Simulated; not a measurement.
```
CdInCl3 (model cell, started as cubic perovskite with Cd in the octahedra): phon
1.0
     5.12380    0.00000    0.00000
     0.00000    5.12380    0.00000
     0.00000    0.00000    5.12380
In Cd Cl
1 1 3
Direct
  0.00000 0.00000 0.00000
  0.50000 0.50000 0.50000
  0.50000 0.50000 0.00000
  0.50000 0.00000 0.50000
  0.00000 0.50000 0.50000
# method: DFT PBEsol, scalar-relativistic, plane waves, PAW; PAW set soft_1
# program: unnamed code
# settings of one run: cutoff 420 eV, 6×6×6 k-mesh, 2×2×2 q-mesh, fixed occupations, PAW set soft 1
# cost: 5 runs, 3.4 min in all on 4 threads of Arm Neoverse V2, shared host (the runs of this entry)
# notes: The structure was built from a prototype and need not be the compound’s stable phase. The program’s warnings: vibrations at or below zero. The PAW files were made for PBE and serve the other functionals too. The starting cell was built on a prototype and not taken from a measurement, so the phase need not exist. With the macroscopic field of the longitudinal modes the top of the zone-centre spectrum lies at 290 cm⁻¹, against 265 cm⁻¹ without it. These are harmonic frequencies at zero temperature: anharmonic shifts, linewidths and thermal expansion are left out.
# space group after relaxation (within 0.01 Å): Pm-3m
# volume per atom: 26.9 Å³
# gap on the k-mesh: 1.79 eV
# highest optical mode at the zone centre (no LO-TO term): 265 cm⁻¹
# top of the zone-centre spectrum with the field: 290 cm⁻¹
# lowest optical zone-centre mode: -56.5 cm⁻¹
# mean high-frequency dielectric constant: 4.41
# largest Born charge (third of the trace): 2.69 e
# lowest mode on the q mesh (acoustic modes at Γ apart): -71.7 cm⁻¹
# highest frequency on the path or at a solved wavevector: 313 cm⁻¹
# imaginary modes on the 2×2×2 q mesh: yes
```

[Logs are printed without paths, hosts, clocks, repeated set-up lines and the standing remarks that a program may print on its own settings, such as how far it seeks lower states.]

[Hosts, paths, dates, database ids (printed as entryN), source tags and the programs' standing remarks are cut or masked in the printed files.]
